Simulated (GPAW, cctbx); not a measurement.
# How far are the atoms of TeW from free atoms?

Question: by how much does bonding change the X-ray structure factors of TeW, and what does a routine refinement make of it?

The start was made by putting kin elements into a known structure type; the compound need not exist, or be stable, in this form. All numbers below are calculated.

**1. Find the equilibrium geometry**

The density hangs on the geometry, so cell and atoms are relaxed first, with the symmetry held. The cutoff is set higher than for the density because stress converges slowly with plane waves.

Settings: GPAW 26.7.0, PBE, 570 eV, 5×5×5 k-points, Fermi–Dirac width 0.1 eV, BFGS to 0.03 eV/Å.

```text
cell
1.0
     3.818000000    0.000000000    0.000000000
     0.000000000    3.818000000    0.000000000
     0.000000000    0.000000000    3.818000000
W Te
1 1
Direct
0.500000000 0.500000000 0.500000000
0.000000000 0.000000000 0.000000000
```

```console
$ OMP_NUM_THREADS=1 mpirun -n 4 gpaw python run.py > gpaw.log
```

```text
BFGS:    0      -11.019361        4.355571
BFGS:    1      -11.795499        3.936236
BFGS:    2      -13.135746        1.635921
BFGS:    3      -13.180573        1.603008
BFGS:    4      -13.287788        0.191078
BFGS:    5      -13.289501        0.018231
cell  3.3330 3.3330 3.3330  90.00 90.00 90.00
volume 37.025 A^3, largest force 0.000 eV/A, largest stress 0.16 GPa
```

The cell moved far, while the k-mesh and basis were chosen for the start, so the final shape may be somewhat biased.

After 5 steps the volume has changed by -33.5 % and the energy by -2.270 eV; the largest stress left is 0.16 GPa. It took 15 s on 4 cores of Arm Neoverse V1 (shared host), peak memory 0.68 GiB.

Relaxed structure: Pm-3m (no. 221), a = 3.3330 Å, b = 3.3330 Å, c = 3.3330 Å, α = 90.00°, β = 90.00°, γ = 90.00°.

```
atom  mult.    x    y    z
  W1      1  1/2  1/2  1/2
 Te1      1    0    0    0
```

**2. Density and charge transfer**

X-rays see the whole electron density, so the PAW density is rebuilt with its core regions. Subtracting spherical free atoms from the same code cancels the cores and leaves the deformation density Δρ, the part due to bonding.

Settings: PBE, 450 eV, 7×7×7 k-points, Fermi–Dirac width 0.1 eV; primitive cell of 2 atoms.

```console
$ OMP_NUM_THREADS=1 mpirun -n 4 gpaw python run.py > gpaw.log
```

```text
|iter:   1|       0s |  -13.353049 | +0.09 |       |
|iter:   2|       0s |  -13.343975 | -2.04 | -1.33 |
|iter:   3|       0s |  -13.262110 | -2.18 | -1.36 |
...
|iter:   6|       1s |  -13.251826c| -4.41 | -2.39 |
|iter:   7|       1s |  -13.251840c| -6.28 | -3.67 |
|iter:   8|       1s |  -13.251838c| -7.56c| -4.13c|
```

```text
grid (36, 36, 36)  electrons 126.000  moved by bonding 0.386 e
deformation density beyond 0.5 A of the nuclei: max 0.041, min -0.078 e/A^3
atom        x       y       z   Voronoi charge  moment
W 1    0.5000  0.5000  0.5000     -0.112       0.00
Te2    0.0000  0.0000  0.0000      0.112       0.00
mean inner potential of superposed free atoms 30.106 V
total magnetic moment 0.000 muB
```

Deformation density in a plane through the shortest contact of the W atom at the origin, in 0.01 e/Å³ (clipped at ±99); x from -1.6 to 4.5 Å, y from 2.4 down to -2.4 Å:

```text
 -5  -1   1   3  -1  -5   .   .  -6   1   3  -1   1   .   .   0
 -1  -2   2   3   1  -2  -4  -7  -6  -1   1  -1  -2   1  -1  -3
  0   2   4   3   3   3   1  -3  -4  -3   0   2   3   1  -1   1
  3   4   3   1   1   3   3   0  -2  -3  -3   1   4   3   3   3
  3   2  -1  -3   0  -1  -1   0  -1  -4  -7  -5  -2   0   3   3
  3   2  -2  -2   .   0  -2   2   2  -4  -5   .  -3  -3   2   2
  4   2   1   .   .   .   0   3   3  -3   .   .   .  -4   3   3
  2   1  -2   0   .  -1  -2   2   3  -2  -4   .  -5  -4   2   2
  0   0  -1  -1  -1  -3   0   3   3   1  -2  -4  -7  -5  -1   0
 -2   1   3   3   1   1   3   4   3   3   4   1  -3  -4  -2   0
 -4  -2   2   3   3   3   3   2  -1   0   2   2   0  -2  -4  -3
 -7  -7  -4  -2   1   3   1  -3  -1   1  -2  -1   1  -1  -6  -7
 -6   .   .  -5   0   4   0   0   .   .   1  -2   3   1  -5  -2
```

Atoms in or within 0.15 Å of the plane: W (0.0, 0.0), Te (2.9, 0.0) Å. Dots mark points within about 0.45 Å of a nucleus; large values next to them are atomic features.

W gains most (-0.11 e) and Te loses most (+0.11 e), as electronegativity suggests. Such charges fall far short of formal ones, since overlapping free atoms already put density on their neighbours. Along the shortest contact from the W atom at the map's origin, W–Te at 2.89 Å, Δρ is +0.04 e/Å³ at the midpoint: little piles up between the atoms. At the midpoints of other shortest contacts it is +0.04 (W–W, 3.33 Å) and -0.03 (Te–Te, 3.33 Å) e/Å³. Point values carry grid noise of about 0.01 e/Å³. The run needed 8 iterations, 5.3 s.

**3. From the density to structure factors**

The Fourier components of Δρ, added to those of the free atoms, give the static X-ray structure factors; the Mott–Bethe relation turns them into the Fourier components V of the potential that fast electrons feel.

```text
static structure factors of the conventional cell: F in electrons, V (Mott-Bethe) in volts
   h  k  l      d  |F| table  |F| free   |F| DFT   change   |V| free  |V| DFT  change %
   0  1  0  3.3330    21.297    21.239    21.340    0.100     1.046    0.908    -13.2
   0  1  1  2.3568   102.508   102.454   102.310   -0.144    16.190   16.289      0.6
   1  1  1  1.9243    20.135    19.997    19.885   -0.112     0.918    0.969      5.6
   0  2  0  1.6665    91.652    91.534    91.422   -0.111    11.850   11.888      0.3
   0  2  1  1.4906    18.883    18.794    18.816    0.022     0.882    0.876     -0.7
   1  2  1  1.3607    84.059    83.982    84.057    0.076     9.631    9.613     -0.2
   0  2  2  1.1784    78.161    78.133    78.205    0.071     8.228    8.216     -0.1
   1  2  2  1.1110    16.960    16.931    16.884   -0.046     0.775    0.782      0.9
   0  3  0  1.1110    16.960    16.931    16.901   -0.029     0.775    0.779      0.6
   0  3  1  1.0540    73.388    73.385    73.382   -0.003     7.236    7.236      0.0
   1  3  1  1.0049    16.253    16.200    16.167   -0.032     0.725    0.729      0.6
   2  2  2  0.9622    69.426    69.422    69.421   -0.002     6.484    6.484      0.0
   0  3  2  0.9244    15.629    15.544    15.521   -0.024     0.683    0.685      0.4
```

The largest X-ray change is -0.14 e on 011, 0.1 % of |F|. For electrons V goes as (Z − F)/g², so a change of F counts against Z − F, which is small at low angle and wherever the atoms' terms cancel: |V| of 010 moves by -13.2 % (1.05 to 0.91 V) against +0.5 % in |F|. The last three rows change by 0.03 e or less, against 0.14 e at the top: the effect is concentrated at low angle. The tabulated Hartree–Fock atoms differ from the free DFT atoms by up to 0.14 e, so the choice of reference atom matters too.

**4. What a spherical-atom refinement makes of it**

Routine crystallography fits spherical atoms. To see the bias, intensities are simulated from tabulated atoms plus the DFT change ΔF, so that bonding alone can misfit (1236 reflections of the full sphere, merged to the counts below, to 0.5 Å, 1 % proportional noise plus counting noise, assumed isotropic U as listed, Δρ smeared by the mean U) and refined with cctbx over different ranges.

```
                    range  data      R1  GooF  U W1 (true 0.0047)  U Te1 (true 0.0054)  largest shift (Å)  Δρ max, min (e/Å³)
                 all data    51  0.0020  1.04              0.0047               0.0054             0.0000         0.29, -0.26
 low resolution, d > 0.84    14  0.0022  1.26              0.0048               0.0054             0.0000         0.13, -0.11
     high order, d < 0.75    31  0.0019  0.94              0.0047               0.0054             0.0000         0.21, -0.20
occupancies free, d > 0.7    23  0.0020  1.27              0.0047               0.0054             0.0000         0.17, -0.15
```

With all data GooF is 1.04, so at this noise the bonding hardly shows; the top residual peak lies 1.67 Å from W and 1.67 Å from W, between them. No U is off by more than 3 s.u. at low resolution. Symmetry fixes every coordinate, so the shifts are zero by construction. With W1 held at 1 and the scale free, the other occupancies refine to Te1 1.001(0.001), within three s.u. of full.

**5. Answer**

Bonding moves 0.39 e in the primitive cell of TeW and changes the structure factors of the conventional cell in the table above by at most 0.14 e (011, 0.1 %), and among reflections above 2 % of the strongest by up to 0.6 % (111). The shortest bond, W–Te, has Δρ = +0.04 e/Å³ at its midpoint. With all data GooF is 1.04, so at this noise the bonding hardly shows. Limits: static density, frozen cores, no spin–orbit coupling.

[Outputs are excerpts: Python notices, other lines and further rows are left out; steps that failed or that the build refused (PBEsol, TPSS) are not shown.]

[Logs are printed without paths, hosts, clocks, repeated set-up lines and the standing remarks that a program may print on its own settings, such as how far it seeks lower states.]
